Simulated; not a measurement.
# Wurtzite SiC, size series (72 atoms): cheaper and dearer calculations compared

One fixed geometry of wurtzite SiC, size series (72 atoms) is solved on a ladder of settings. A setting counts as converged where the r.m.s. difference of forces stays under 1 % of the r.m.s. force.

Calculated with an electronic-structure code; Kohn-Sham DFT, PBE, PAW (set soft_2), plane waves.

### Step 1. The structure

The cell holds 72 atoms: 36 Si and 36 C. Its edges and angles: a = 9.228 Å, b = 9.228 Å, c = 10.096 Å, α = 90.0°, β = 90.0°, γ = 120.0°. It derives from SiC (wurtzite), repeated 3×3×2. Wurtzite SiC (a = 3.076 Å, c = 5.048 Å), 3 x 3 x 2 conventional cells; every coordinate displaced by a Gaussian of 0.08 Å.

Limits known from the start: Only the Γ point is sampled in the main run, in a cell whose shortest periodic width is 8 Å.

### Step 2. Plane-wave single point

This run is the reference for what follows, at a cutoff of 420 eV.

input.yaml

```yaml
crystal:
  lattice:
    - [9.228, 0.0, 0.0]
    - [-4.614, 7.99168, 0.0]
    - [0.0, 0.0, 10.096]
  atoms:
    - { symbol: Si, position: [0.012, 0.0042, 0.00204] }
    - { symbol: C, position: [0.10497, 0.22815, 0.06488] }
    - { symbol: Si, position: [0.10923, 0.22773, 0.25402] }
    - { symbol: C, position: [0.00668, 0.00912, 0.30757] }
    - { symbol: Si, position: [0.00132, 0.00575, 0.49234] }
    - { symbol: C, position: [0.12199, 0.22921, 0.56027] }
    - { symbol: Si, position: [0.12828, 0.2479, 0.75154] }
    - { symbol: C, position: [0.00224, 0.00475, 0.81427] }
    - { symbol: Si, position: [0.01791, 0.33782, 0.01031] }
    - { symbol: C, position: [0.1237, 0.54367, 0.06461] }
    - { symbol: Si, position: [0.11029, 0.54722, 0.25338] }
    - { symbol: C, position: [0.00122, 0.33072, 0.31816] }
    - { symbol: Si, position: [0.00326, 0.34869, 0.50632] }
    - { symbol: C, position: [0.10084, 0.55713, 0.55802] }
    - { symbol: Si, position: [0.09578, 0.54937, 0.75984] }
    - { symbol: C, position: [0.00753, 0.34749, 0.82131] }
    - { symbol: Si, position: [0.994, 0.68191, 7.0e-05] }
    - { symbol: C, position: [0.0763, 0.86792, 0.06232] }
    - { symbol: Si, position: [0.1054, 0.88752, 0.26758] }
    - { symbol: C, position: [0.99471, 0.66873, 0.30716] }
    - { symbol: Si, position: [0.01432, 0.68435, 0.49381] }
    - { symbol: C, position: [0.10294, 0.86271, 0.57335] }
    - { symbol: Si, position: [0.09872, 0.88746, 0.73754] }
    - { symbol: C, position: [0.98918, 0.67202, 0.81957] }
    - { symbol: Si, position: [0.3348, 0.00434, 0.98921] }
    - { symbol: C, position: [0.46227, 0.21284, 0.06101] }
    - { symbol: Si, position: [0.42234, 0.21016, 0.25922] }
    - { symbol: C, position: [0.33691, 0.01547, 0.32213] }
    - { symbol: Si, position: [0.31044, 0.98949, 0.50116] }
    - { symbol: C, position: [0.45468, 0.2369, 0.57509] }
    - { symbol: Si, position: [0.46069, 0.2447, 0.76492] }
    - { symbol: C, position: [0.34898, 0.00601, 0.81649] }
    - { symbol: Si, position: [0.32703, 0.35219, 0.99906] }
    - { symbol: C, position: [0.4378, 0.55488, 0.07179] }
    - { symbol: Si, position: [0.42854, 0.5527, 0.26833] }
    - { symbol: C, position: [0.33216, 0.33752, 0.30774] }
    - { symbol: Si, position: [0.32025, 0.32852, 0.48724] }
    - { symbol: C, position: [0.43936, 0.5622, 0.5629] }
    - { symbol: Si, position: [0.44083, 0.5539, 0.75975] }
    - { symbol: C, position: [0.31363, 0.33213, 0.79935] }
    - { symbol: Si, position: [0.33595, 0.67132, 0.99622] }
    - { symbol: C, position: [0.45577, 0.90605, 0.05989] }
    - { symbol: Si, position: [0.45065, 0.8974, 0.24723] }
    - { symbol: C, position: [0.32074, 0.66446, 0.32433] }
    - { symbol: Si, position: [0.35075, 0.67136, 0.49846] }
    - { symbol: C, position: [0.46364, 0.87344, 0.56827] }
    - { symbol: Si, position: [0.46843, 0.90059, 0.75498] }
    - { symbol: C, position: [0.33146, 0.65398, 0.81792] }
    - { symbol: Si, position: [0.66032, 0.9967, 0.99071] }
    - { symbol: C, position: [0.77402, 0.20299, 0.05285] }
    - { symbol: Si, position: [0.77731, 0.2193, 0.25619] }
    - { symbol: C, position: [0.67287, 0.00608, 0.30276] }
    - { symbol: Si, position: [0.66802, 0.02476, 0.50038] }
    - { symbol: C, position: [0.79385, 0.22743, 0.56958] }
    - { symbol: Si, position: [0.76607, 0.21024, 0.75684] }
    - { symbol: C, position: [0.67166, 0.99944, 0.81428] }
    - { symbol: Si, position: [0.66304, 0.33452, 0.99923] }
    - { symbol: C, position: [0.76356, 0.55367, 0.05655] }
    - { symbol: Si, position: [0.76936, 0.54765, 0.25362] }
    - { symbol: C, position: [0.66064, 0.33104, 0.30862] }
    - { symbol: Si, position: [0.66313, 0.33164, 0.5] }
    - { symbol: C, position: [0.78164, 0.55802, 0.57028] }
    - { symbol: Si, position: [0.77633, 0.56092, 0.75851] }
    - { symbol: C, position: [0.66218, 0.32206, 0.81191] }
    - { symbol: Si, position: [0.6626, 0.66254, 0.00228] }
    - { symbol: C, position: [0.78368, 0.89687, 0.06648] }
    - { symbol: Si, position: [0.77878, 0.89204, 0.24213] }
    - { symbol: C, position: [0.67658, 0.67135, 0.31052] }
    - { symbol: Si, position: [0.65308, 0.64413, 0.51422] }
    - { symbol: C, position: [0.76855, 0.88468, 0.56823] }
    - { symbol: Si, position: [0.77095, 0.87085, 0.7613] }
    - { symbol: C, position: [0.66739, 0.66092, 0.82235] }
kpoints:
  mp_grid: { grid: [1, 1, 1] }
hamiltonian:
  xc: pbe
scf:
  occupations: { method: fixed }
output:
  forces: true
  stress: true
  populations: true
  dos:
    method: { smearing: { sigma: 0.08 } }
    de: 0.1
    projected: { site_lists: { C: [C], Si: [Si] } }
  eigenvalues: true
  write_density: true
  write_potential: true
  volumetric_format: npy
  elf: true
```

On the command line:

```bash
$ dft run input.yaml --threads 4 --pin off --max-ram 8192MiB --backend cpu --events-out ev --progress --plain --runs-dir out
```

Numbers of over 12 decimals in the logs are rounded to 6 here.

The log of the run:

```text
Engine: dft, aarch64-unknown-linux-gnu
Pseudopotentials: kind: paw
Pseudopotential: Si, paw, valence charge 4, recommended cutoff 420 eV (normal), Si.paw
Pseudopotential: C, paw, valence charge 4, recommended cutoff 420 eV (normal), C.paw
[... 5 lines on functional and potentials left out ...]
Crystal: 72 atoms, lattice volume = 744.552 Å³
Basis set: ecut = 420 eV, 14493 PW (Γ), exchange–correlation on 128×128×144 points (8 copies of the dense FFT grid, shifted against one another)
Bands: 216, of which v1, the nominal top of the filled ones, is band 144 counted from 1 (143 counted from 0)
Symmetry: 1 space group operations
Space group: P1 (ITA 1), of the structure as read, at distance tolerance 9.1e-5 Å
k-points: 1
[... 5 lines on functional and potentials left out ...]
Initial density: superposition of atomic densities (neutral atoms: chi_scale 0, normalization atom), corrected by the library's trained network
Initial wavefunctions: pseudopotential atomic-orbital guess
Functional: x = pbe(κ = 0.804, μ = 0.219515), c = pbe(β = 0.066725)
SCF iter   1: F=—  HF=-31908.631681 eV  |F-HF|=—  |Δ(HF+E_count)|=         —  Δρ=7.30e-3  dr2=3.79e-1  ethr=1.77e-3  ⟨swp⟩=5.0  Hψ=806  notcnv=0  defer=70
preconditioner: auto → Resta (q_TF=auto, 2.329 Å⁻¹)  ε∞=5.0  [insulator: Δε(μ)=1.414 eV  Ē_g=11.515 eV  n_scr=156 (ndim 8)  ℏωp=23.1 eV  f_vac=0.000  ε∞_Penn≈5.0]
SCF iter   2: F=—  HF=-31908.561725 eV  |F-HF|=—  |Δ(HF+E_count)|=   7.00e-2  Δρ=3.57e-3  dr2=6.45e-2  ethr=1.32e-4  ⟨swp⟩=3.0  Hψ=391  notcnv=0  defer=68
SCF iter   3: F=—  HF=-31908.556107 eV  |F-HF|=—  |Δ(HF+E_count)|=   5.62e-3  Δρ=9.71e-4  dr2=5.30e-3  ethr=2.24e-5  ⟨swp⟩=3.0  Hψ=277  notcnv=0  defer=70
SCF iter   4: F=—  HF=-31908.556585 eV  |F-HF|=—  |Δ(HF+E_count)|=   4.78e-4  Δρ=1.85e-4  dr2=2.51e-4  ethr=1.84e-6  ⟨swp⟩=2.0  Hψ=263  notcnv=0  defer=70
SCF iter   5: F=—  HF=-31908.556691 eV  |F-HF|=—  |Δ(HF+E_count)|=   1.06e-4  Δρ=7.05e-5  dr2=4.45e-5  ethr=8.71e-8  ⟨swp⟩=2.0  Hψ=294  notcnv=0  defer=65
SCF iter   6: F=—  HF=-31908.557666 eV  |F-HF|=—  |Δ(HF+E_count)|=   9.76e-4  Δρ=1.75e-5  dr2=2.21e-6  ethr=1.55e-8  ⟨swp⟩=2.0  Hψ=339  notcnv=0  defer=65
SCF iter   7: F=—  HF=-31908.557668 eV  |F-HF|=—  |Δ(HF+E_count)|=   1.51e-6  Δρ=4.15e-6  dr2=1.53e-7  ethr=7.66e-10  ⟨swp⟩=2.0  Hψ=296  notcnv=0  defer=65
SCF iter   8: F=-31908.557668 eV  HF=-31908.557668 eV  |F-HF|=8.79e-9  |Δ(HF+E_count)|=   5.72e-8  Δρ=1.59e-6  dr2=2.22e-8  ethr=3.47e-11  ⟨swp⟩=20.0  Hψ=2005  notcnv=0
SCF 1 converged in 8 iterations: F = -31908.557668 eV  dr2 = 2.22e-8
  greatest PAW one-centre occupation: 0.678 electrons in one spin orbital (limit 2), on the C atom at site 21 (counted from 0), in its partial waves of l = 0
SCF converged after 8 iterations
Free energy (F): -31908.557668 eV
Harris-Foulkes:  -31908.557668 eV  (|F-HF|=8.79e-9)
Internal energy: -31908.557668 eV  (E = F + TS)
E sigma→0 (E₀):  -31908.557668 eV
Fermi energy:    10.145835 eV
--- Per-component energies (eV) ---
  E_band       = 1047.751975
  E_kinetic    = 4948.857201
  E_local      = -3982.877279  (includes V_loc(G=0)·N_el)
  E_nonlocal   = 1877.852120
  E_hartree    = 1245.514324
  E_xc         = -3806.910599
  E_vxc        = -3948.307393  (∫ρ·V_xc dr)
  E_paw        = -22041.519704  (= ΣΔE_a)
  E_vpaw       = -338.802260  (= ΣTr[D̂ρ^β])
  E_aug_tail   = 0.000502  (compensation charges beyond the density's cutoff)
  E_ewald      = -10149.474233
  E_smearing   = -0.000000  (= −TS)
  E_closure    = -0.000000  (closes the sum)
  Σ components = -31908.557668   (vs F -31908.557668, Δ=0.00e0)
--- Forces (eV/Å), atoms counted from 1 ---
  atom   1  Si    -3.39545026     0.41014268    -0.67766829
  atom   2  C      5.35396922    -2.53315598     1.30690348
  atom   3  Si     0.39613146    -0.33472027    -1.04530007
  atom   4  C     -0.68135728    -0.69778350     0.88152054
  atom   5  Si    -2.05963697    -1.01537937     2.63154878
  atom   6  C     -2.39933964    -1.21732905     0.27314060
  atom   7  Si    -8.51924355    -6.63790533    -3.04566420
  atom   8  C      0.05915496     0.46155012    -0.74154442
  atom   9  Si    -6.19585526    -1.18231425    -2.81583502
  atom  10  C     -2.66880208     3.67690775     1.43627648
  atom  11  Si    -1.33605526     1.14167255    -0.74579705
  atom  12  C     -1.48341732     0.49166596     0.09211353
  atom  13  Si     1.70845271    -2.03660317    -0.67243769
  atom  14  C      1.98074205     2.00319132     1.59090770
[...]
atom  71  Si     0.45394373     3.96973912    -2.31630944
  atom  72  C     -2.25963288    -1.01929139    -0.73556236
  max |Σ_I F_I| component: 1.04e-4 eV/Å
--- Stress (GPa, compression-positive) ---
       11.523993       0.165239       0.428976
        0.165239      15.704693       0.984835
        0.428975       0.984833       6.755095
  P = ⅓ Tr σ = 11.3279 GPa (113.279 kbar)
--- Band table (eV) ---
  k-point 0: bands = ["-6.1365", "-5.2835", "-4.8671", "-4.5982", [... 200 levels ...], "16.9106", "16.9428", "17.0533", "17.1221", "17.1378", "17.1605", "17.2658", "17.2680", "17.4007", "17.4348", "17.6878", "17.7850"]
--- Löwdin populations: 72 sites ---
  site symbol       q [e]
     0     Si      2.8827
     1      C      5.0467
     2     Si      2.8484
[...]
71      C      5.0716
  spilling = 0.010750 (of n_electrons = 288.000000)
```

Elapsed: 5.3 s, on 4 threads of Arm Neoverse V2, shared host; peak memory 0.82 GiB.

Numbers from this run:

- free energy: -31908.5577 eV
- free energy per atom: -443.1744 eV/atom
- SCF cycles: 8
- pressure: 11.33 GPa
- r.m.s. force component: 2.613 eV/Å
- longest force: 12.15 eV/Å
- Fermi energy: 10.15 eV
- gap (highest filled to lowest empty level): 1.337 eV
- spilling of the projection: 0.01075

The r.m.s. force component of 2.6 eV/Å and the pressure of 11 GPa set the scale for the differences below.

### Step 3. Functional r2SCAN (500 eV)

The meta-GGA r2SCAN uses the kinetic energy density as well as the density and its gradient. Besides, the cutoff goes from 420 to 500 eV.

This step: Kohn-Sham DFT, r2SCAN, PAW (set soft_2), plane waves.

input.yaml: that of step 2 with these lines changed.

```diff
@@ -10,3 +10,3 @@
 hamiltonian:
-  xc: pbe
+  xc: r2scan
 scf:
@@ -22,5 +22 @@
   eigenvalues: true
-  write_density: true
-  write_potential: true
-  volumetric_format: npy
-  elf: true
```

The log of the run:

```text
[...]
Crystal: 72 atoms, lattice volume = 744.552 Å³
Basis set: ecut = 500 eV, 18925 PW (Γ), exchange–correlation on 288×288×300 points (64 copies of the dense FFT grid, shifted against one another)
Bands: 216, of which v1, the nominal top of the filled ones, is band 144 counted from 1 (143 counted from 0)
Symmetry: 1 space group operations
[...]
k-points: 1
[...]
SCF iter   1: F=—  HF=-32056.766170 eV  |F-HF|=—  |Δ(HF+E_count)|=         —  Δρ=1.09e-2  dr2=1.00e0  dr2_τ=8.40e0  ethr=1.77e-3  ⟨swp⟩=5.0  Hψ=811  notcnv=0  defer=70
[...]
SCF iter   7: F=—  HF=-32058.449096 eV  |F-HF|=—  |Δ(HF+E_count)|=   5.38e-7  Δρ=4.80e-6  dr2=1.84e-7  dr2_τ=2.63e-8  ethr=7.47e-10  ⟨swp⟩=2.0  Hψ=296  notcnv=0  defer=64
SCF iter   8: F=-32058.449096 eV  HF=-32058.449096 eV  |F-HF|=1.74e-9  |Δ(HF+E_count)|=   5.43e-9  Δρ=1.10e-6  dr2=7.10e-9  dr2_τ=6.42e-10  ethr=3.47e-11  ⟨swp⟩=16.0  Hψ=1396  notcnv=0
SCF 1 converged in 8 iterations: F = -32058.449096 eV  dr2 = 7.10e-9
[...]
SCF converged after 8 iterations
Free energy (F): -32058.449096 eV
[...]
Internal energy: -32058.449096 eV  (E = F + TS)
E sigma→0 (E₀):  -32058.449096 eV
Fermi energy:    10.053105 eV
[...]
Σ components = -32058.449096   (vs F -32058.449096, Δ=0.00e0)
--- Forces (eV/Å), atoms counted from 1 ---
  atom   1  Si    -3.52278502     0.33061200    -0.68951226
  atom   2  C      5.46250239    -2.50626005     1.30203550
  atom   3  Si     0.38117961    -0.37460276    -1.08707953
  atom   4  C     -0.64891748    -0.72515942     0.97898224
[...]
atom  72  C     -2.32287829    -1.00687272    -0.77531961
  max |Σ_I F_I| component: 1.52e-4 eV/Å
--- Stress (GPa, compression-positive) ---
        8.176895       0.126343       0.525491
        0.126342      12.101351       0.911763
        0.525490       0.911764       3.357073
  P = ⅓ Tr σ = 7.8784 GPa (78.784 kbar)
--- Band table (eV) ---
[...]
--- Löwdin populations: 72 sites ---
  site symbol       q [e]
     0     Si      2.8325
     1      C      5.0906
     2     Si      2.7966
[...]
71      C      5.1166
  spilling = 0.011415 (of n_electrons = 288.000000)
```

Elapsed: 17 s, on 4 threads; peak memory 2.1 GiB.

Forces differ from the reference by 86 meV/Å r.m.s., 3.3 % of their size; the pressure by -3.4 GPa and the gap by +0.33 eV. It took 17 s and 8 cycles; the reference's time can't be set against it, since the two runs asked for unlike analyses.

### Step 4. Dispersion D3(BJ)+ATM

Semilocal functionals miss long-range dispersion, so a term for it is added. Such a term doesn't depend on the density, so the levels stay.

This step: Kohn-Sham DFT, PBE+D3(BJ) with three-body term, PAW (set soft_2), plane waves.

input.yaml, the sections that differ from step 3:

```yaml
hamiltonian:
  xc: pbe
  dispersion: d3bjatm
output:
  forces: true
  stress: true
  populations: intrinsic
  dos:
    method: { smearing: { sigma: 0.1 } }
    de: 0.1
    projected: { site_lists: { C: [C], Si: [Si] } }
  eigenvalues: true
# crystal, kpoints, scf: as in step 3
```

The log of the run:

```text
[...]
Crystal: 72 atoms, lattice volume = 744.552 Å³
Basis set: ecut = 420 eV, 14493 PW (Γ), exchange–correlation on 128×128×144 points (8 copies of the dense FFT grid, shifted against one another)
Bands: 216, of which v1, the nominal top of the filled ones, is band 144 counted from 1 (143 counted from 0)
Symmetry: 1 space group operations
[...]
k-points: 1
[...]
SCF iter   1: F=—  HF=-31929.010852 eV  |F-HF|=—  |Δ(HF+E_count)|=         —  Δρ=7.30e-3  dr2=3.79e-1  ethr=1.77e-3  ⟨swp⟩=5.0  Hψ=806  notcnv=0  defer=70
[...]
SCF iter   7: F=—  HF=-31928.936839 eV  |F-HF|=—  |Δ(HF+E_count)|=   1.51e-6  Δρ=4.15e-6  dr2=1.53e-7  ethr=7.66e-10  ⟨swp⟩=2.0  Hψ=296  notcnv=0  defer=65
SCF iter   8: F=-31928.936839 eV  HF=-31928.936839 eV  |F-HF|=8.81e-9  |Δ(HF+E_count)|=   5.67e-8  Δρ=1.59e-6  dr2=2.22e-8  ethr=3.47e-11  ⟨swp⟩=15.0  Hψ=1446  notcnv=0
SCF 1 converged in 8 iterations: F = -31928.936839 eV  dr2 = 2.22e-8
[...]
SCF converged after 8 iterations
Free energy (F): -31928.936839 eV
[...]
Internal energy: -31928.936839 eV  (E = F + TS)
E sigma→0 (E₀):  -31928.936839 eV
Fermi energy:    10.145835 eV
[...]
Σ components = -31928.936839   (vs F -31928.936839, Δ=0.00e0)
--- Forces (eV/Å), atoms counted from 1 ---
  atom   1  Si    -3.39717609     0.41438793    -0.67726032
  atom   2  C      5.35534769    -2.53484117     1.30757955
  atom   3  Si     0.39602369    -0.33515287    -1.04682683
  atom   4  C     -0.68286492    -0.69638313     0.88291556
[...]
atom  72  C     -2.26149951    -1.01843710    -0.73478618
  max |Σ_I F_I| component: 1.08e-4 eV/Å
--- Stress (GPa, compression-positive) ---
        7.491937       0.140968       0.451432
        0.140967      11.617998       0.968356
        0.451431       0.968354       2.733524
  P = ⅓ Tr σ = 7.2812 GPa (72.812 kbar)
--- Band table (eV) ---
[...]
--- intrinsic populations: 72 sites ---
  site symbol       q [e]
     0     Si      2.9036
     1      C      5.1114
     2     Si      2.8694
[...]
71      C      5.1348
  spilling = 0.000000 (of n_electrons = 288.000000)
```

Wall time 6 s (4 threads); peak memory 0.82 GiB; 23 s of CPU time.

Forces differ from the reference by 11 meV/Å r.m.s., 0.41 % of their size; the pressure by -4.0 GPa.

### Step 5. Accuracy high

The program's preset is set to high. The cutoff stays at 420 eV, so this doesn't test the plane-wave basis.

This step: Kohn-Sham DFT, PBE, PAW (set soft_2), plane waves.

input.yaml: that of step 4 with these lines changed.

```diff
@@ -11,3 +11,2 @@
   xc: pbe
-  dispersion: d3bjatm
 scf:
@@ -17,3 +16,3 @@
   stress: true
-  populations: intrinsic
+  populations: true
   dos:
@@ -23 +22,2 @@
   eigenvalues: true
+accuracy: high
```

The log of the run:

```text
[...]
Crystal: 72 atoms, lattice volume = 744.552 Å³
Basis set: ecut = 420 eV, 14493 PW (Γ), exchange–correlation on 144×144×160 points (8 copies of the dense FFT grid, shifted against one another)
Bands: 216, of which v1, the nominal top of the filled ones, is band 144 counted from 1 (143 counted from 0)
Symmetry: 1 space group operations
[...]
k-points: 1
[...]
SCF iter   1: F=—  HF=-31908.632019 eV  |F-HF|=—  |Δ(HF+E_count)|=         —  Δρ=7.30e-3  dr2=3.79e-1  ethr=1.77e-3  ⟨swp⟩=5.0  Hψ=806  notcnv=0  defer=70
[...]
SCF iter   9: F=—  HF=-31908.557668 eV  |F-HF|=—  |Δ(HF+E_count)|=   2.31e-9  Δρ=3.17e-7  dr2=7.88e-10  ethr=7.05e-12  ⟨swp⟩=2.0  Hψ=279  notcnv=0
SCF iter  10: F=-31908.557668 eV  HF=-31908.557668 eV  |F-HF|=2.91e-11  |Δ(HF+E_count)|=  5.09e-10  Δρ=1.12e-7  dr2=1.09e-10  ethr=1.00e-12  ⟨swp⟩=4.0  Hψ=578  notcnv=0
SCF 1 converged in 10 iterations: F = -31908.557668 eV  dr2 = 1.09e-10
[...]
SCF converged after 10 iterations
Free energy (F): -31908.557668 eV
[...]
Internal energy: -31908.557668 eV  (E = F + TS)
E sigma→0 (E₀):  -31908.557668 eV
Fermi energy:    10.145834 eV
[...]
Σ components = -31908.557668   (vs F -31908.557668, Δ=0.00e0)
--- Forces (eV/Å), atoms counted from 1 ---
  atom   1  Si    -3.39545728     0.41015465    -0.67767593
  atom   2  C      5.35398459    -2.53315259     1.30690046
  atom   3  Si     0.39612959    -0.33471684    -1.04531019
  atom   4  C     -0.68135070    -0.69777776     0.88152702
[...]
atom  72  C     -2.25963525    -1.01929359    -0.73556020
  max |Σ_I F_I| component: 5.07e-6 eV/Å
--- Stress (GPa, compression-positive) ---
       11.523954       0.165234       0.428977
        0.165234      15.704673       0.984846
        0.428976       0.984844       6.755031
  P = ⅓ Tr σ = 11.3279 GPa (113.279 kbar)
--- Band table (eV) ---
[...]
--- Löwdin populations: 72 sites ---
  site symbol       q [e]
     0     Si      2.8827
     1      C      5.0467
     2     Si      2.8484
[...]
71      C      5.0716
  spilling = 0.010750 (of n_electrons = 288.000000)
```

Wall time 5.7 s (4 threads); peak memory 0.89 GiB; 22 s of CPU time.

Forces differ from the reference by 0.011 meV/Å r.m.s., 4.0e-4 % of their size, well within a tolerance of 1 %.

[end of part 1 of 3]

[Logs are printed without paths, hosts, clocks, repeated set-up lines and the standing remarks that a program may print on its own settings, such as how far it seeks lower states.]

[Hosts, paths, dates, database ids (printed as entryN), source tags and the programs' standing remarks are cut or masked in the printed files.]
